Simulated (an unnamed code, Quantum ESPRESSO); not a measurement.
# Ru (P6_3/mmc): electron–phonon coupling with Quantum ESPRESSO, part 3 of 4

Each step names its level of theory.

So far, highest frequency, solved or plainly interpolated (cm⁻¹): step 4 (second program, linear response: Fermi–Dirac smearing of …) 256. The relaxed cell has a = 2.720, c = 4.297 Å (conventional setting).

**5. Second program, ground state**

ph.x needs a tightly converged ground state on the same k mesh; the cell is that of the step before.

This step: DFT PBE, scalar-relativistic, plane waves, PseudoDojo norm-conserving pseudopotentials (Quantum ESPRESSO 7.5).

pw.in

```
 &control
    calculation='scf',
    prefix='x',
    outdir='./tmp',
    pseudo_dir='./pseudo',
    tprnfor=.true.,
    tstress=.true.,
 /
 &system
    ibrav=4,
    celldm(1)=5.13931425,
    celldm(3)=1.57982675,
    nat=2,
    ntyp=1,
    ecutwfc=84.0,
    ecutrho=336.0,
    occupations='smearing',
    smearing='fd',
    degauss=0.00734986,
    nbnd=26,
 /
 &electrons
    conv_thr=1.0d-11,
    mixing_beta=0.5,
 /
ATOMIC_SPECIES
 Ru    101.0700  Ru.upf
ATOMIC_POSITIONS crystal
 Ru     0.333333333   0.666666667   0.250000000
 Ru     0.666666667   0.333333333   0.750000000
K_POINTS automatic
 10 10 5 0 0 0
```

On the command line:

```bash
OMP_NUM_THREADS=1 mpirun -n 4 pw.x -nk 4 -in pw.in > pw.x.log
```

What it wrote:

```text
[banner, memory and clock lines left out]
Program PWSCF v.7.5

     G-vector sticks info

     bravais-lattice index     =            4
     lattice parameter (alat)  =       5.1393  a.u.
     unit-cell volume          =     185.7187 (a.u.)^3
     number of atoms/cell      =            2
     number of atomic types    =            1
     number of electrons       =        32.00
     number of Kohn-Sham states=           26
     kinetic-energy cutoff     =      84.0000  Ry
     charge density cutoff     =     336.0000  Ry
     scf convergence threshold =      1.0E-11
     mixing beta               =       0.5000
     number of iterations used =            8  plain     mixing
     Exchange-correlation= PBE
                           (   1   4   3   4   0   0   0)

     celldm(1)=   5.139314  celldm(2)=   0.000000  celldm(3)=   1.579827
     celldm(4)=   0.000000  celldm(5)=   0.000000  celldm(6)=   0.000000

     crystal axes: (cart. coord. in units of alat)
               a(1) = (   1.000000   0.000000   0.000000 )
               a(2) = (  -0.500000   0.866025   0.000000 )
               a(3) = (   0.000000   0.000000   1.579827 )

     reciprocal axes: (cart. coord. in units 2 pi/alat)
               b(1) = (  1.000000  0.577350 -0.000000 )
               b(2) = (  0.000000  1.154701  0.000000 )
               b(3) = (  0.000000 -0.000000  0.632981 )

     PseudoPot. # 1 for Ru read from file:
     ./pseudo/Ru.upf
     Pseudo is Norm-conserving + core correction, Zval = 16.0
     Using radial grid of 1584 points,  6 beta functions with:
                l(1) =   0
                l(2) =   0
                l(3) =   1
                l(4) =   1
                l(5) =   2
                l(6) =   2

     atomic species   valence    mass     pseudopotential
     Ru               16.00   101.07000     Ru( 1.00)

     24 Sym. Ops., with inversion, found (12 have fractional translation)

   Cartesian axes

     site n.     atom                  positions (alat units)
         1        Ru     tau(   1) = (  -0.0000000   0.5773503   0.3949567  )
         2        Ru     tau(   2) = (   0.5000000   0.2886751   1.1848701  )

     number of k points=    42  Fermi-Dirac smearing, width (Ry)=  0.0073
                       cart. coord. in units 2pi/alat
        k(    1) = (   0.0000000   0.0000000   0.0000000), wk =   0.0040000
        k(    2) = (   0.0000000   0.0000000   0.1265962), wk =   0.0080000
        k(    3) = (   0.0000000   0.0000000   0.2531923), wk =   0.0080000
        k(    4) = (   0.0000000   0.1154701   0.0000000), wk =   0.0240000
        k(    5) = (   0.0000000   0.1154701   0.1265962), wk =   0.0480000
        k(    6) = (   0.0000000   0.1154701   0.2531923), wk =   0.0480000
        k(    7) = (   0.0000000   0.2309401   0.0000000), wk =   0.0240000
        k(    8) = (   0.0000000   0.2309401   0.1265962), wk =   0.0480000
        k(    9) = (   0.0000000   0.2309401   0.2531923), wk =   0.0480000
        k(   10) = (   0.0000000   0.3464102   0.0000000), wk =   0.0240000
        k(   11) = (   0.0000000   0.3464102   0.1265962), wk =   0.0480000
        k(   12) = (   0.0000000   0.3464102   0.2531923), wk =   0.0480000
        k(   13) = (   0.0000000   0.4618802   0.0000000), wk =   0.0240000
        k(   14) = (   0.0000000   0.4618802   0.1265962), wk =   0.0480000
        k(   15) = (   0.0000000   0.4618802   0.2531923), wk =   0.0480000
        k(   16) = (   0.0000000  -0.5773503   0.0000000), wk =   0.0120000
[...]
k(   35) = (   0.2000000   0.4618802   0.1265962), wk =   0.0960000
        k(   36) = (   0.2000000   0.4618802   0.2531923), wk =   0.0960000
        k(   37) = (   0.2000000   0.5773503   0.0000000), wk =   0.0240000
        k(   38) = (   0.2000000   0.5773503   0.1265962), wk =   0.0480000
        k(   39) = (   0.2000000   0.5773503   0.2531923), wk =   0.0480000
        k(   40) = (   0.3000000   0.5196152   0.0000000), wk =   0.0240000
        k(   41) = (   0.3000000   0.5196152   0.1265962), wk =   0.0480000
        k(   42) = (   0.3000000   0.5196152   0.2531923), wk =   0.0480000

     Dense  grid:    19217 G-vectors     FFT dimensions: (  30,  30,  48)

     Initial potential from superposition of free atoms

     starting charge      31.9985, renormalised to      32.0000
     Starting wfcs are   20 randomized atomic wfcs +    6 random wfcs

     Self-consistent Calculation

     iteration #  1     ecut=    84.00 Ry     beta= 0.50
     Davidson diagonalization with overlap
     ethr =  1.00E-02,  avg # of iterations =  4.0

     Threshold (ethr) on eigenvalues was too large:
     Diagonalizing with lowered threshold

     Davidson diagonalization with overlap
     ethr =  8.63E-04,  avg # of iterations =  1.1

     total energy              =    -404.26312776 Ry
     estimated scf accuracy    <       0.27961749 Ry

     iteration #  2     ecut=    84.00 Ry     beta= 0.50
     Davidson diagonalization with overlap
     ethr =  8.74E-04,  avg # of iterations =  2.1

     total energy              =    -404.32544705 Ry
     estimated scf accuracy    <       0.00810905 Ry

     iteration #  3     ecut=    84.00 Ry     beta= 0.50
     Davidson diagonalization with overlap
     ethr =  2.53E-05,  avg # of iterations =  3.0

     total energy              =    -404.32642452 Ry
     estimated scf accuracy    <       0.00113222 Ry

     iteration #  4     ecut=    84.00 Ry     beta= 0.50
     Davidson diagonalization with overlap
     ethr =  3.54E-06,  avg # of iterations =  2.6

     total energy              =    -404.32649476 Ry
     estimated scf accuracy    <       0.00002598 Ry

     iteration #  5     ecut=    84.00 Ry     beta= 0.50
     Davidson diagonalization with overlap
     ethr =  8.12E-08,  avg # of iterations =  2.1

     total energy              =    -404.32649905 Ry
     estimated scf accuracy    <       0.00000146 Ry

     iteration #  6     ecut=    84.00 Ry     beta= 0.50
     Davidson diagonalization with overlap
     ethr =  4.55E-09,  avg # of iterations =  2.0

     total energy              =    -404.32649936 Ry
     estimated scf accuracy    <       0.00000011 Ry

     iteration #  7     ecut=    84.00 Ry     beta= 0.50
     Davidson diagonalization with overlap
     ethr =  3.34E-10,  avg # of iterations =  1.0

     total energy              =    -404.32649936 Ry
     estimated scf accuracy    <       0.00000002 Ry

     iteration #  8     ecut=    84.00 Ry     beta= 0.50
     Davidson diagonalization with overlap
     ethr =  4.96E-11,  avg # of iterations =  2.0

     total energy              =    -404.32649936 Ry
     estimated scf accuracy    <          1.4E-09 Ry

     iteration #  9     ecut=    84.00 Ry     beta= 0.50
     Davidson diagonalization with overlap
     ethr =  4.35E-12,  avg # of iterations =  1.2

     total energy              =    -404.32649936 Ry
     estimated scf accuracy    <          5.1E-11 Ry

     iteration # 10     ecut=    84.00 Ry     beta= 0.50
     Davidson diagonalization with overlap
     ethr =  1.58E-13,  avg # of iterations =  2.0

     End of self-consistent calculation

          k = 0.0000 0.0000 0.0000 (  2429 PWs)   bands (ev):

   -49.8065 -49.6119 -20.2795 -19.3775 -19.3775 -19.2126 -19.2126 -19.1794
    15.4011  17.2104  20.7722  20.7722  20.9551  21.4434  21.4434  21.9409
    21.9409  24.4780  24.4780  24.6014  33.4863  38.3802  40.9916  41.5561
    46.0380  46.0381

          k = 0.0000 0.0000 0.1266 (  2430 PWs)   bands (ev):

   -49.7882 -49.6308 -20.1787 -19.3619 -19.3619 -19.2891 -19.2285 -19.2285
    15.8330  17.3446  20.5810  20.5810  20.7519  21.2049  21.2049  22.4706
    22.4706  23.3079  24.4755  24.4755  35.2445  37.7950  40.4936  42.3192
    44.2817  44.2817

          k = 0.0000 0.0000 0.2532 (  2412 PWs)   bands (ev):

   -49.7399 -49.6798 -19.9109 -19.5713 -19.3209 -19.3209 -19.2699 -19.2699
    16.8754  17.5011  20.4732  20.5114  20.5114  20.7693  20.7693  21.2603
    23.4168  23.4168  24.1837  24.1837  37.6556  38.0382  39.7422  42.5377
    43.9256  43.9256

          k = 0.0000 0.1155 0.0000 (  2407 PWs)   bands (ev):

   -49.7929 -49.6068 -20.2470 -19.4453 -19.4004 -19.2829 -19.2220 -19.1947
    15.7599  17.4778  20.2660  21.0657  21.2618  21.4295  21.5411  21.7128
    21.7287  22.7730  24.6066  26.8489  33.4315  38.9353  41.3805  41.9688
    44.0190  44.3316

          k = 0.0000 0.1155 0.1266 (  2421 PWs)   bands (ev):

   -49.7754 -49.6248 -20.1549 -19.4257 -19.3835 -19.3584 -19.2392 -19.2385
    16.1711  17.6325  20.2733  20.7673  20.8048  20.8555  21.4528  22.1848
    22.3627  22.6444  24.5589  25.8569  35.2499  38.3767  40.8763  42.3629
    43.2218  43.7928

          k = 0.0000 0.1155 0.2532 (  2433 PWs)   bands (ev):

   -49.7292 -49.6717 -19.9108 -19.6039 -19.3716 -19.3392 -19.3039 -19.2841
[...]
43.2071  43.8915

          k = 0.0000 0.2309 0.0000 (  2435 PWs)   bands (ev):

[...]
42.0386  42.6708

          k = 0.0000 0.2309 0.1266 (  2430 PWs)   bands (ev):

[...]
42.1008  43.7388

          k = 0.0000 0.2309 0.2532 (  2437 PWs)   bands (ev):

[...]
43.0272  43.3407

          k = 0.0000 0.3464 0.0000 (  2429 PWs)   bands (ev):

[...]
42.7567  42.8519

          k = 0.0000 0.3464 0.1266 (  2416 PWs)   bands (ev):

[...]
41.5639  43.7259

          k = 0.0000 0.3464 0.2532 (  2429 PWs)   bands (ev):

[...]
41.8880  43.5037

          k = 0.0000 0.4619 0.0000 (  2413 PWs)   bands (ev):

[...]
40.0627  41.9947

          k = 0.0000 0.4619 0.1266 (  2410 PWs)   bands (ev):

[...]
40.4026  42.8243

          k = 0.0000 0.4619 0.2532 (  2419 PWs)   bands (ev):

[...]
40.6984  42.7933

          k = 0.0000-0.5774 0.0000 (  2396 PWs)   bands (ev):

[...]
38.3478  41.4037

          k = 0.0000-0.5774 0.1266 (  2402 PWs)   bands (ev):

[...]
k = 0.0000-0.5774 0.2532 (  2396 PWs)   bands (ev):

[...]
k = 0.1000 0.1732 0.0000 (  2417 PWs)   bands (ev):

[...]
k = 0.2000 0.4619 0.1266 (  2406 PWs)   bands (ev):

[...]
39.5220  42.3888

          k = 0.2000 0.4619 0.2532 (  2408 PWs)   bands (ev):

[...]
40.4303  42.2617

          k = 0.2000 0.5774 0.0000 (  2398 PWs)   bands (ev):

[...]
38.7697  40.5413

          k = 0.2000 0.5774 0.1266 (  2407 PWs)   bands (ev):

[...]
40.3256  40.4547

          k = 0.2000 0.5774 0.2532 (  2393 PWs)   bands (ev):

[...]
41.3844  41.8717

          k = 0.3000 0.5196 0.0000 (  2420 PWs)   bands (ev):

[...]
17.8672  18.8822  19.0136  19.7035  20.3428  20.7726  22.1652  23.9806
    24.6552  24.7625  29.0086  30.9975  31.4214  36.3217  37.6186  38.9847
    39.4780  39.7951

          k = 0.3000 0.5196 0.1266 (  2409 PWs)   bands (ev):

   -49.6099 -49.5899 -19.9637 -19.9537 -19.8360 -19.6272 -19.5340 -19.4541
    18.0915  18.8245  19.0709  19.4423  20.6005  20.7137  22.0749  23.8439
    24.1222  24.7753  29.4347  31.1861  32.1747  34.9783  37.0437  37.4725
    39.8472  41.7326

          k = 0.3000 0.5196 0.2532 (  2393 PWs)   bands (ev):

   -49.6036 -49.5960 -20.0480 -20.0334 -19.8055 -19.7067 -19.3988 -19.3677
    18.4395  18.6052  19.3192  19.4511  20.4930  20.8003  22.0133  22.5364
    24.4142  24.7574  30.2454  31.1190  33.8152  34.3666  35.5317  35.6057
    42.0743  43.4676

     the Fermi energy is    23.3535 ev

!    total energy              =    -404.32649936 Ry
     estimated scf accuracy    <          4.2E-12 Ry
     smearing contrib. (-TS)   =      -0.00478508 Ry
     internal energy E=F+TS    =    -404.32171428 Ry

     The total energy is F=E-TS. E is the sum of the following terms:
     one-electron contribution =     -66.96908038 Ry
     hartree contribution      =      57.41080426 Ry
     xc contribution           =     -68.26598103 Ry
     ewald contribution        =    -326.49745713 Ry

     convergence has been achieved in  10 iterations

     Forces acting on atoms (cartesian axes, Ry/au):

     atom    1 type  1   force =     0.00000000    0.00000000    0.00000000
     atom    2 type  1   force =     0.00000000    0.00000000    0.00000000

     Total force =     0.000000     Total SCF correction =     0.000000

     Computing stress (Cartesian axis) and pressure

          total   stress  (Ry/bohr**3)                   (kbar)     P=        8.99
   0.00011999   0.00000000   0.00000000           17.65        0.00        0.00
   0.00000000   0.00011999   0.00000000            0.00       17.65        0.00
   0.00000000   0.00000000  -0.00005662            0.00        0.00       -8.33

     XML data file, charge density, pseudopotentials, collected wavefunctions
```

Hardware: 4 MPI ranks of Intel Xeon Platinum 8559C (Emerald Rapids), shared host.

This step gave:

```yaml
pressure: 0.899 GPa
```

With these potentials, mesh and smearing the cell is at 0.90 GPa.

(Continued in part 4 of 4.)

[Logs are printed without paths, hosts, clocks, repeated set-up lines and the standing remarks that a program may print on its own settings, such as how far it seeks lower states.]

[Hosts, paths, dates, database ids (printed as entryN), source tags and the programs' standing remarks are cut or masked in the printed files.]
